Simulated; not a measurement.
Computed results, one entry a study. Some values are withheld and marked by numbers in brackets.

```
! title: W wire along [100], 9 atoms a period: bands along the axis
! method: DFT PBE, plane waves, PAW; relaxation of a wire's period; PAW set soft_1 (and 1 further level or step)
! program: unnamed code
! settings of one run: cutoff 420 eV, 1×1×26 k-mesh, Fermi-Dirac occupations, smearing width 0.05 eV, PAW set soft 1
! cost: 2 runs, 73 s in all on 4 threads of AMD EPYC 7R13 (Zen 3), shared host (the runs of this entry)
! notes: Values taken over the cell’s volume include its vacuum. Spin-orbit coupling is left out. Spin-orbit coupling is left out, which matters for the bands of heavy atoms.
! cell length, PBE: 3.051 Å
! ballistic conductance by band crossings, a lower bound, PBE: [1]
CELL_PARAMETERS angstrom
13.14000 0.00000 0.00000
0.00000 13.14000 0.00000
0.00000 0.00000 3.05112
ATOMIC_POSITIONS crystal
W 0.27352 0.50000 0.00000
W 0.50000 0.27352 0.00000
W 0.50000 0.50000 0.00000
W 0.50000 0.72648 0.00000
W 0.72648 0.50000 0.00000
W 0.37883 0.37883 0.50000
W 0.37883 0.62117 0.50000
W 0.62117 0.37883 0.50000
W 0.62117 0.62117 0.50000
```

Fill in the bracketed values.

[1] ballistic conductance by band crossings, a lower bound, PBE (W wire along [100], 9 atoms a period): 11 G₀. Under PBE the cell's length is 3.05 Å, and the bands cross the Fermi level 11 times between Γ and Z, which gives a perfect wire at least 11 G₀ (opposite crossings within one step of the path cancel in such a count).

[Logs are printed without paths, hosts, clocks, repeated set-up lines and the standing remarks that a program may print on its own settings, such as how far it seeks lower states.]

[Hosts, paths, dates, database ids (printed as entryN), source tags and the programs' standing remarks are cut or masked in the printed files.]
